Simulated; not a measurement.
## YbInCu4 (F-43m): electron–phonon coupling and resistivity

Question: is the lattice of YbInCu4 (F-43m) stable, and if so, what are its coupling constant and resistivity?

Calculated with an electronic-structure code; DFT PBEsol, scalar-relativistic, plane waves, PAW; PAW set soft_1.

**1. Starting point**

The structure is cubic, space group F-43m (No. 216). Conventional cell: a = 7.157 Å, b = 7.157 Å, c = 7.157 Å, α = 90.00°, β = 90.00°, γ = 90.00°. Nearest to Yb lie 12 Cu at 2.97 Å and 4 In at 3.10 Å. In has 12 Cu at 2.97 Å and 4 Yb at 3.10 Å nearest. Nearest to Cu lie 6 Cu at 2.52 to 2.54 Å and 3 In at 2.97 Å and 3 Yb at 2.97 Å. Farther neighbours are not listed.

**2. Relaxing cell and atoms**

Lattice constant and positions set the bands and the force constants, so the cell is relaxed first.

input.yaml

```yaml
crystal:
  lattice:
    - [0.0, 3.57875, 3.57875]
    - [3.57875, 0.0, 3.57875]
    - [3.57875, 3.57875, 0.0]
  atoms:
    - { symbol: Yb, position: [0.25, 0.25, 0.25] }
    - { symbol: In, position: [0.0, 0.0, 0.0] }
    - { symbol: Cu, position: [0.6254, 0.6254, 0.6254] }
    - { symbol: Cu, position: [0.1238, 0.6254, 0.6254] }
    - { symbol: Cu, position: [0.6254, 0.6254, 0.1238] }
    - { symbol: Cu, position: [0.6254, 0.1238, 0.6254] }
kpoints:
  mp_grid: { grid: [6, 6, 6] }
hamiltonian:
  xc: pbesol
  pseudopotentials: { kind: paw, paw: { folder: soft_1 }, xc_functional: pbe }
scf:
  occupations: { method: gaussian, width: 0.1 }
output:
  forces: true
  stress: true
  eigenvalues: true
relax:
  adjacent_minimum: "off"
  f_tol: 0.005
  max_steps: 80
  cell: { stress_tol: 0.05 }
```

Command:

```
> dft run input.yaml --threads 8 --pin off --max-ram 20480MiB --backend cpu --events-out ev --progress --plain --runs-dir out
```

Numbers of over 12 decimals in the logs are rounded to 6 here.

What it wrote:

```text
Engine: dft, aarch64-unknown-linux-gnu
Pseudopotentials: kind: paw
Pseudopotential: Yb, paw, valence charge 24, recommended cutoff 420 eV (normal), soft_1/Yb.paw
Pseudopotential: In, paw, valence charge 13, recommended cutoff 420 eV (normal), soft_1/In.paw
Pseudopotential: Cu, paw, valence charge 19, recommended cutoff 420 eV (normal), soft_1/Cu.paw
Functional definition: PBEsol
  exchange = pbesol_x
  correlation = pbesol_c
Crystal: 6 atoms, lattice volume = 91.669 Å³
Basis set: ecut = 420 eV, 1807 PW (Γ), exchange–correlation on 72×72×72 points (8 copies of the dense FFT grid, shifted against one another)
Bands: 68, of which v1, the nominal top of the filled ones, is band 57 counted from 1 (56 counted from 0)
Symmetry: 24 space group operations
Space group: F-43m (ITA 216), of the structure as read, at distance tolerance 4.5e-5 Å
k-points: 16 of 216 (time reversal used)
Non-local potential: Yb, projectors of the file, l = 0: 3, l = 1: 2, l = 2: 2, l = 3: 3
Non-local potential: In, projectors of the file, l = 0: 2, l = 1: 2, l = 2: 2, l = 3: 1
Non-local potential: Cu, projectors of the file, l = 0: 3, l = 1: 2, l = 2: 3, l = 3: 1
PAW form: soft (Blöchl's): semilocal exchange-correlation on the pseudo side does not see the compensation charge
PAW frozen core: Yb, regenerated for the run's functional, and the local potential with it (the file was generated under x = pbe(κ = 0.804, μ = 0.219515), c = pbe(β = 0.066725))
PAW frozen core: In, regenerated for the run's functional, and the local potential with it (the file was generated under x = pbe(κ = 0.804, μ = 0.219515), c = pbe(β = 0.066725))
PAW frozen core: Cu, regenerated for the run's functional, and the local potential with it (the file was generated under x = pbe(κ = 0.804, μ = 0.219515), c = pbe(β = 0.066725))
PAW one-centre angular grid: Yb, 590 points (default); XC on 64 Gauss nodes
PAW one-centre angular grid: In, 590 points (default); XC on 64 Gauss nodes
PAW one-centre angular grid: Cu, 590 points (default); XC on 64 Gauss nodes
Initial density: superposition of atomic densities (chi_scale 0.1, normalization cell, long waves kept (reshape's long-wave potential 0.00 eV rms))
Initial wavefunctions: pseudopotential atomic-orbital guess
Functional: x = pbesol(κ = 0.804, μ = 0.123457), c = pbesol(β = 0.046)
SCF iter   1: F=—  HF=-45567.217741 eV  |F-HF|=—  |Δ(HF+E_count)|=         —  Δρ=3.49e-1  dr2=8.02e1  ethr=3.10e-3  ⟨swp⟩=5.6  Hψ=4636  notcnv=0  defer=2
preconditioner: auto → Kerker (q_TF=auto, 2.825 Å⁻¹)  [metal: Δε(μ)=0.074 eV  Ē_g=9.802 eV  σ=0.100 eV  W_gap=0.39  n_scr=26 (ndim 8)  ℏωp=34.5 eV  f_vac=0.000  D(μ)=5.42/eV (n_scr^D=58)]
SCF iter   2: F=—  HF=-45560.910828 eV  |F-HF|=—  |Δ(HF+E_count)|=    6.31e0  Δρ=1.45e-1  dr2=1.46e1  ethr=3.10e-3  ⟨swp⟩=3.4  Hψ=2362  notcnv=0  defer=81
SCF iter   3: F=—  HF=-45559.293940 eV  |F-HF|=—  |Δ(HF+E_count)|=    1.62e0  Δρ=5.52e-2  dr2=2.36e0  ethr=3.10e-3  ⟨swp⟩=3.1  Hψ=1837  notcnv=0  defer=76
SCF iter   4: F=—  HF=-45558.887510 eV  |F-HF|=—  |Δ(HF+E_count)|=   4.06e-1  Δρ=2.02e-2  dr2=3.68e-1  ethr=2.09e-3  ⟨swp⟩=3.0  Hψ=2067  notcnv=0  defer=76
SCF iter   5: F=—  HF=-45558.857455 eV  |F-HF|=—  |Δ(HF+E_count)|=   3.01e-2  Δρ=1.30e-2  dr2=1.34e-1  ethr=3.26e-4  ⟨swp⟩=2.1  Hψ=2083  notcnv=0  defer=76
SCF iter   6: F=—  HF=-45558.850381 eV  |F-HF|=—  |Δ(HF+E_count)|=   7.07e-3  Δρ=5.19e-3  dr2=1.34e-2  ethr=1.19e-4  ⟨swp⟩=2.1  Hψ=1845  notcnv=0  defer=76
SCF iter   7: F=—  HF=-45558.851695 eV  |F-HF|=—  |Δ(HF+E_count)|=   1.31e-3  Δρ=1.11e-3  dr2=1.83e-3  ethr=1.18e-5  ⟨swp⟩=2.1  Hψ=1980  notcnv=0  defer=76
SCF iter   8: F=—  HF=-45558.850895 eV  |F-HF|=—  |Δ(HF+E_count)|=   7.99e-4  Δρ=4.26e-4  dr2=2.85e-4  ethr=1.62e-6  ⟨swp⟩=2.1  Hψ=2013  notcnv=0  defer=76
SCF iter   9: F=—  HF=-45558.850805 eV  |F-HF|=—  |Δ(HF+E_count)|=   9.03e-5  Δρ=2.50e-4  dr2=7.60e-5  ethr=2.52e-7  ⟨swp⟩=2.0  Hψ=1805  notcnv=0  defer=76
SCF iter  10: F=—  HF=-45558.850791 eV  |F-HF|=—  |Δ(HF+E_count)|=   1.43e-5  Δρ=9.10e-5  dr2=1.12e-5  ethr=6.72e-8  ⟨swp⟩=2.0  Hψ=1776  notcnv=0  defer=76
SCF iter  11: F=—  HF=-45558.850789 eV  |F-HF|=—  |Δ(HF+E_count)|=   1.85e-6  Δρ=2.16e-5  dr2=3.75e-7  ethr=9.93e-9  ⟨swp⟩=2.0  Hψ=1813  notcnv=0  defer=76
SCF iter  12: F=-45558.850788 eV  HF=-45558.850788 eV  |F-HF|=3.20e-8  |Δ(HF+E_count)|=   2.25e-7  Δρ=7.33e-6  dr2=4.31e-8  ethr=8.85e-11  ⟨swp⟩=13.8  Hψ=7467  notcnv=0
SCF 1 converged in 12 iterations: F = -45558.850788 eV  dr2 = 4.31e-8
  greatest PAW one-centre occupation: 1.000 electrons in one spin orbital (limit 2), on the Cu atom at site 2 (counted from 0), in its partial waves of l = 0
relax step   1: F+E_penalty+E_count = -45558.85078842 eV  Δ(F+E_penalty+E_count) = +0.000e0 eV  max|allowed force component| = 1.194e-2 eV/Å  Δτ_max = 0.0000 Å  P = -2.227 GPa  Ω = 91.669 Å³  (12 SCF iters, dr2 threshold 1.00e-7 eV, accepted)
Crystal: 6 atoms, lattice volume = 89.862 Å³
Initial density: handed on by an earlier stage of this run
Initial wavefunctions: those handed on with the density
iter 1 solved again at ethr=3.88e-5 eV; its pass at ethr=3.10e-3 eV (dr2=4.38e-2 eV) is discarded
SCF iter   1: F=—  HF=-45558.872427 eV  |F-HF|=—  |Δ(HF+E_count)|=         —  Δρ=8.16e-3  dr2=4.38e-2  ethr=3.88e-5  ⟨swp⟩=2.2  Hψ=5482  notcnv=0
preconditioner: auto → Kerker (q_TF=auto, 2.834 Å⁻¹)  [metal: Δε(μ)=0.100 eV  Ē_g=10.572 eV  σ=0.100 eV  W_gap=0.42  n_scr=26 (ndim 8)  ℏωp=34.8 eV  f_vac=0.000  D(μ)=2.61/eV (n_scr^D=14)]
SCF iter   2: F=—  HF=-45558.865864 eV  |F-HF|=—  |Δ(HF+E_count)|=   6.56e-3  Δρ=1.72e-3  dr2=3.23e-3  ethr=3.88e-5  ⟨swp⟩=2.0  Hψ=1337  notcnv=0
SCF iter   3: F=—  HF=-45558.865208 eV  |F-HF|=—  |Δ(HF+E_count)|=   6.56e-4  Δρ=7.77e-4  dr2=8.95e-4  ethr=2.86e-6  ⟨swp⟩=2.1  Hψ=1577  notcnv=0
SCF iter   4: F=—  HF=-45558.865133 eV  |F-HF|=—  |Δ(HF+E_count)|=   7.50e-5  Δρ=3.19e-4  dr2=1.13e-4  ethr=7.92e-7  ⟨swp⟩=2.0  Hψ=1604  notcnv=0
SCF iter   5: F=—  HF=-45558.865205 eV  |F-HF|=—  |Δ(HF+E_count)|=   7.23e-5  Δρ=4.05e-4  dr2=6.72e-5  ethr=1.00e-7  ⟨swp⟩=2.1  Hψ=1930  notcnv=0
SCF iter   6: F=—  HF=-45558.865177 eV  |F-HF|=—  |Δ(HF+E_count)|=   2.84e-5  Δρ=3.46e-5  dr2=1.95e-6  ethr=5.94e-8  ⟨swp⟩=2.1  Hψ=1860  notcnv=0
SCF iter   7: F=—  HF=-45558.865177 eV  |F-HF|=—  |Δ(HF+E_count)|=   4.35e-8  Δρ=3.22e-5  dr2=5.83e-7  ethr=5.31e-10  ⟨swp⟩=9.1  Hψ=6830  notcnv=0
SCF iter   8: F=-45558.865177 eV  HF=-45558.865177 eV  |F-HF|=1.82e-7  |Δ(HF+E_count)|=   2.01e-7  Δρ=1.28e-5  dr2=8.18e-8  ethr=5.16e-10  ⟨swp⟩=5.0  Hψ=4527  notcnv=0
SCF 2 converged in 8 iterations: F = -45558.865177 eV  dr2 = 8.18e-8
relax step   2: F+E_penalty+E_count = -45558.86517654 eV  Δ(F+E_penalty+E_count) = -1.439e-2 eV  max|allowed force component| = 1.036e-2 eV/Å  Δτ_max = 0.0001 Å  P = -0.120 GPa  Ω = 89.862 Å³  energy of the carried Pulay correction = +9.007e-4 eV  (8 SCF iters, dr2 threshold 6.00e-7 eV, accepted)
Crystal: 6 atoms, lattice volume = 89.761 Å³
iter 1 solved again at ethr=1.11e-7 eV; its pass at ethr=3.10e-3 eV (dr2=1.26e-4 eV) is discarded
SCF iter   1: F=—  HF=-45558.865329 eV  |F-HF|=—  |Δ(HF+E_count)|=         —  Δρ=4.46e-4  dr2=1.30e-4  ethr=1.11e-7  ⟨swp⟩=2.0  Hψ=4351  notcnv=0
preconditioner: auto → Kerker (q_TF=auto, 2.835 Å⁻¹)  [metal: Δε(μ)=0.104 eV  Ē_g=10.615 eV  σ=0.100 eV  W_gap=0.45  n_scr=26 (ndim 8)  ℏωp=34.8 eV  f_vac=0.000  D(μ)=2.55/eV (n_scr^D=14)]
SCF iter   2: F=—  HF=-45558.865314 eV  |F-HF|=—  |Δ(HF+E_count)|=   1.49e-5  Δρ=1.06e-4  dr2=1.07e-5  ethr=1.11e-7  ⟨swp⟩=2.0  Hψ=1303  notcnv=0
SCF iter   3: F=—  HF=-45558.865290 eV  |F-HF|=—  |Δ(HF+E_count)|=   2.48e-5  Δρ=4.66e-5  dr2=2.91e-6  ethr=9.47e-9  ⟨swp⟩=2.3  Hψ=1657  notcnv=0
SCF iter   4: F=—  HF=-45558.865289 eV  |F-HF|=—  |Δ(HF+E_count)|=   1.75e-7  Δρ=1.94e-5  dr2=3.45e-7  ethr=2.58e-9  ⟨swp⟩=2.0  Hψ=1607  notcnv=0
SCF iter   5: F=—  HF=-45558.865290 eV  |F-HF|=—  |Δ(HF+E_count)|=   1.91e-7  Δρ=1.75e-5  dr2=1.30e-7  ethr=3.05e-10  ⟨swp⟩=2.0  Hψ=1941  notcnv=0
SCF iter   6: F=-45558.865290 eV  HF=-45558.865290 eV  |F-HF|=1.06e-9  |Δ(HF+E_count)|=   5.70e-8  Δρ=2.18e-6  dr2=6.81e-9  ethr=3.17e-11  ⟨swp⟩=5.6  Hψ=6091  notcnv=0
SCF 3 converged in 6 iterations: F = -45558.865290 eV  dr2 = 6.81e-9
relax step   3: F+E_penalty+E_count = -45558.86528961 eV  Δ(F+E_penalty+E_count) = -1.131e-4 eV  max|allowed force component| = 5.697e-3 eV/Å  Δτ_max = 0.0005 Å  P = +0.006 GPa  Ω = 89.761 Å³  energy of the carried Pulay correction = +9.515e-4 eV  (6 SCF iters, dr2 threshold 3.58e-8 eV, accepted)
[...]
relax step   4: F+E_penalty+E_count = -45558.86529870 eV  Δ(F+E_penalty+E_count) = -9.087e-6 eV  max|allowed force component| = 7.226e-6 eV/Å  Δτ_max = 0.0006 Å  P = +0.000 GPa  Ω = 89.766 Å³  energy of the carried Pulay correction = +9.491e-4 eV  (6 SCF iters, dr2 threshold 2.03e-9 eV, accepted)
Initial wavefunctions: pseudopotential atomic-orbital guess (no wavefunctions were taken with the density)
iter 1 solved again at ethr=6.16e-10 eV; its pass at ethr=3.10e-3 eV (dr2=6.96e-7 eV) is discarded
SCF iter   1: F=—  HF=-45558.864354 eV  |F-HF|=—  |Δ(HF+E_count)|=         —  Δρ=2.71e-5  dr2=1.14e-7  ethr=6.16e-10  ⟨swp⟩=6.4  Hψ=10115  notcnv=0
SCF iter   2: F=—  HF=-45558.864361 eV  |F-HF|=—  |Δ(HF+E_count)|=   6.70e-6  Δρ=4.24e-5  dr2=9.69e-7  ethr=1.01e-10  ⟨swp⟩=2.8  Hψ=2060  notcnv=0
SCF iter   3: F=—  HF=-45558.864361 eV  |F-HF|=—  |Δ(HF+E_count)|=   7.37e-8  Δρ=1.15e-5  dr2=5.44e-8  ethr=1.01e-10  ⟨swp⟩=2.6  Hψ=2019  notcnv=0
SCF iter   4: F=—  HF=-45558.864361 eV  |F-HF|=—  |Δ(HF+E_count)|=   6.64e-8  Δρ=2.42e-6  dr2=3.99e-9  ethr=4.81e-11  ⟨swp⟩=2.9  Hψ=2337  notcnv=0
SCF iter   5: F=—  HF=-45558.864361 eV  |F-HF|=—  |Δ(HF+E_count)|=   1.18e-8  Δρ=1.17e-6  dr2=1.38e-9  ethr=3.53e-12  ⟨swp⟩=2.6  Hψ=2062  notcnv=0
SCF iter   6: F=—  HF=-45558.864361 eV  |F-HF|=—  |Δ(HF+E_count)|=  5.89e-10  Δρ=3.50e-7  dr2=1.36e-10  ethr=1.22e-12  ⟨swp⟩=2.1  Hψ=1778  notcnv=0
SCF iter   7: F=-45558.864361 eV  HF=-45558.864361 eV  |F-HF|=3.64e-11  |Δ(HF+E_count)|=  4.37e-11  Δρ=1.75e-7  dr2=3.08e-11  ethr=1.00e-12  ⟨swp⟩=7.2  Hψ=5857  notcnv=0
SCF 5 converged in 7 iterations: F = -45558.864361 eV  dr2 = 3.08e-11
  greatest PAW one-centre occupation: 1.000 electrons in one spin orbital (limit 2), on the Cu atom at site 5 (counted from 0), in its partial waves of l = 0
relax step   5: F+E_penalty+E_count = -45558.86436060 eV  Δ(F+E_penalty+E_count) = +9.381e-4 eV  max|allowed force component| = 1.715e-5 eV/Å  Δτ_max = 0.0000 Å  P = +0.002 GPa  Ω = 89.766 Å³  stress off target by 2.03e-3 GPa  SCF on the basis re-selected at this cell (its energy is not comparable with the rows above)  (7 SCF iters)
basis re-selected at this cell: Δ(F+E_penalty+E_count) = +9.381e-4 eV, ΔP = +0.002 GPa vs the last step (what re-selecting the basis moved, of the pressure what is left beyond the Pulay correction that the steps carried, after the strain that the cell walked since its last selection, with what the two solves' SCF thresholds leave and, on support functions, any second-order correction that the steps lacked; it is no m [...]
SCF converged after 7 iterations
Free energy (F): -45558.864361 eV
Harris-Foulkes:  -45558.864361 eV  (|F-HF|=3.64e-11)
Internal energy: -45558.851637 eV  (E = F + TS)
E sigma→0 (E₀):  -45558.857999 eV
Entropy (-TS):   -0.012723 eV (-2.121 meV/atom)
Fermi energy:    15.941288 eV
--- Per-component energies (eV) ---
  E_band       = -1321.673078
  E_kinetic    = 1625.782743
  E_local      = -25928.364044  (includes V_loc(G=0)·N_el)
  E_nonlocal   = 4832.823161
  E_hartree    = 11119.057008
  E_xc         = -582.228056
  E_vxc        = -640.477464  (∫ρ·V_xc dr)
  E_paw        = -18646.477207  (= ΣΔE_a)
  E_vpaw       = -3449.555402  (= ΣTr[D̂ρ^β])
  E_aug_tail   = 0.003300  (compensation charges beyond the density's cutoff)
  E_ewald      = -17981.636475
  E_core_change = 2.187932  (= ΣΔE_core)
  E_smearing   = -0.012723  (= −TS)
  E_closure    = 0.000000  (closes the sum)
  Σ components = -45558.864361   (vs F -45558.864361, Δ=0.00e0)
--- Forces (eV/Å), atoms counted from 1 ---
  atom   1  Yb    -0.00000000     0.00000000     0.00000000
  atom   2  In     0.00000000     0.00000000     0.00000000
  atom   3  Cu    -0.00001715    -0.00001715    -0.00001715
  atom   4  Cu    -0.00001715     0.00001715     0.00001715
  atom   5  Cu     0.00001715     0.00001715    -0.00001715
  atom   6  Cu     0.00001715    -0.00001715     0.00001715
  max |Σ_I F_I| component: 2.31e-17 eV/Å
--- Stress (GPa, compression-positive) ---
        0.002031      -0.000000      -0.000000
        0.000000       0.002031       0.000000
       -0.000000       0.000000       0.002031
  P = ⅓ Tr σ = 0.0020 GPa (0.020 kbar)
--- Band table (eV; the first three rows and the last of 16) ---
  k-point 0: bands = [... 53 lower, 15.6921, 15.6921, 15.6921, 15.9472, 16.9711, 16.9711, 17.5299, 19.0972, ... 7 higher]
  k-point 1: bands = [... 53 lower, 15.6327, 15.6952, 15.6952, 15.9723, 17.0774, 17.0774, 18.0108, 19.3133, ... 7 higher]
  k-point 2: bands = [... 53 lower, 15.6401, 15.7463, 15.7463, 15.9539, 17.3286, 17.3286, 17.9541, 19.2338, ... 7 higher]
  k-point 15: bands = [... 53 lower, 15.6295, 15.6372, 15.6648, 16.1625, 17.4902, 18.3125, 18.8269, 19.4085, ... 7 higher]
--- Relaxed structure (4 steps of the walk, 4 accepted, 1 SCFs on fresh bases) ---
  F+E_penalty+E_count = -45558.86436060 eV   max|allowed force component| = 1.715e-5 eV/Å   (the final SCF, on the basis selected at the relaxed cell)
  cell:  # Å, volume = 89.7659 Å³
    - [0, 3.553807, 3.553807]
    - [3.553807, 0, 3.553807]
    - [3.553807, 3.553807, 0]
  atoms:
    - { symbol: Yb, position: [0.25, 0.25, 0.25] }
    - { symbol: In, position: [0, 0, 0] }
    - { symbol: Cu, position: [0.625497, 0.625497, 0.625497] }
    - { symbol: Cu, position: [0.123510, 0.625497, 0.625497] }
    - { symbol: Cu, position: [0.625497, 0.625497, 0.123510] }
    - { symbol: Cu, position: [0.625497, 0.123510, 0.625497] }
```

The job ended after 12 s (8 threads of Arm Neoverse V1, shared host; peak memory 0.63 GiB).

Relaxation path:

```csv
step,energy less that of the first step (eV),largest force component (eV/Å),pressure (GPa),volume (Å³)
1,0.0000,0.0119,-2.23,91.67
2,-0.0144,0.0104,-0.12,89.86
3,-0.0145,0.0057,0.01,89.76
4,-0.0145,0.0000,0.00,89.77
5*,-0.0136,0.0000,0.00,89.77
```

Relaxation steps marked * repeat the geometry before them on a plane-wave basis chosen anew for their cell, so energy and pressure can jump there.

Forces are held to the 24 operations that the run works with; a distortion that breaks them can't arise in this run.

```csv
"conventional cell, symmetrised",before,after,change
a (Å),7.157,7.108,-0.7 %
b (Å),7.157,7.108,-0.7 %
c (Å),7.157,7.108,-0.7 %
volume (Å³/atom),15.28,14.96,-2.1 %
```

The relaxed structure:

```cif
data_structure
_symmetry_space_group_name_H-M 'P 1'
_symmetry_Int_Tables_number 1
_cell_length_a 5.0258
_cell_length_b 5.0258
_cell_length_c 5.0258
_cell_angle_alpha 60.000
_cell_angle_beta 60.000
_cell_angle_gamma 60.000
_cell_volume 89.77
loop_
_atom_site_label
_atom_site_type_symbol
_atom_site_fract_x
_atom_site_fract_y
_atom_site_fract_z
_atom_site_occupancy
Yb1 Yb 0.25000 0.25000 0.25000 1
In2 In 0.00000 0.00000 0.00000 1
Cu3 Cu 0.62550 0.62550 0.62550 1
Cu4 Cu 0.12351 0.62550 0.62550 1
Cu5 Cu 0.62550 0.62550 0.12351 1
Cu6 Cu 0.62550 0.12351 0.62550 1
```

Numbers from this step:

```yaml
pressure: 0.002031 GPa
volume_per_atom: 14.96 Å³/atom
metallic_on_mesh: yes
gap_on_the_k_mesh: 0 eV
```

The largest force is now 1.7e-5 eV/Å and the largest stress component 0.0020 GPa.

**3. Relaxing tightly for phonons**

No force is left; the cell is relaxed once more with another smearing and tight thresholds.

input.yaml, the sections that differ from step 2:

```yaml
crystal:
  lattice:
    - [0.0, 3.5538070268, 3.5538070268]
    - [3.5538070268, 0.0, 3.5538070268]
    - [3.5538070268, 3.5538070268, 0.0]
  atoms:
    - { symbol: Yb, position: [0.25, 0.25, 0.25] }
    - { symbol: In, position: [0.0, 0.0, 0.0] }
    - { symbol: Cu, position: [0.6254967271, 0.6254967271, 0.6254967271] }
    - { symbol: Cu, position: [0.1235098188, 0.6254967271, 0.6254967271] }
    - { symbol: Cu, position: [0.6254967271, 0.6254967271, 0.1235098188] }
    - { symbol: Cu, position: [0.6254967271, 0.1235098188, 0.6254967271] }
scf:
  occupations: { method: methfessel_paxton, width: 0.2 }
relax:
  adjacent_minimum: "off"
  f_tol: 0.001
  max_steps: 60
  cell: { stress_tol: 0.01 }
# kpoints, hamiltonian, output: as in step 2
```

What it wrote:

```text
[the first part of the log is left out]
  E_closure    = 0.000000  (closes the sum)
  Σ components = -45558.807067   (vs F -45558.807067, Δ=0.00e0)
--- Forces (eV/Å), atoms counted from 1 ---
  atom   1  Yb     0.00000000     0.00000000     0.00000000
  atom   2  In     0.00000000     0.00000000     0.00000000
  atom   3  Cu    -0.00032716    -0.00032716    -0.00032716
  atom   4  Cu    -0.00032716     0.00032716     0.00032716
  atom   5  Cu     0.00032716     0.00032716    -0.00032716
[...]
--- Relaxed structure (3 steps of the walk, 3 accepted, 1 SCFs on fresh bases) ---
[...]
cell:  # Å, volume = 89.6345 Å³
    - [0, 3.552072, 3.552072]
    - [3.552072, 0, 3.552072]
    - [3.552072, 3.552072, 0]
  atoms:
    - { symbol: Yb, position: [0.250000, 0.250000, 0.250000] }
    - { symbol: In, position: [0, 0, 0] }
    - { symbol: Cu, position: [0.625488, 0.625488, 0.625488] }
    - { symbol: Cu, position: [0.123537, 0.625488, 0.625488] }
    - { symbol: Cu, position: [0.625488, 0.625488, 0.123537] }
    - { symbol: Cu, position: [0.625488, 0.123537, 0.625488] }
[key lines of the parts left out:]
P = ⅓ Tr σ = 0.0017 GPa (0.017 kbar)
```

Wall time 10 s (8 threads); peak memory 0.6 GiB; 71 s of CPU time.

Little changed from the start: no atom moved by 0.005 Å and no cell edge by 0.1 %.

Numbers from this step:

| Quantity | Value |
| --- | --- |
| pressure | 0.001656 GPa |
| volume per atom | 14.94 Å³/atom |

The largest force is now 3.3e-4 eV/Å and the largest stress component 0.0017 GPa, small enough for phonons.

(Part 1 of 3 ends here.)

[Logs are printed without paths, hosts, clocks, repeated set-up lines and the standing remarks that a program may print on its own settings, such as how far it seeks lower states.]

[Hosts, paths, dates, database ids (printed as entryN), source tags and the programs' standing remarks are cut or masked in the printed files.]
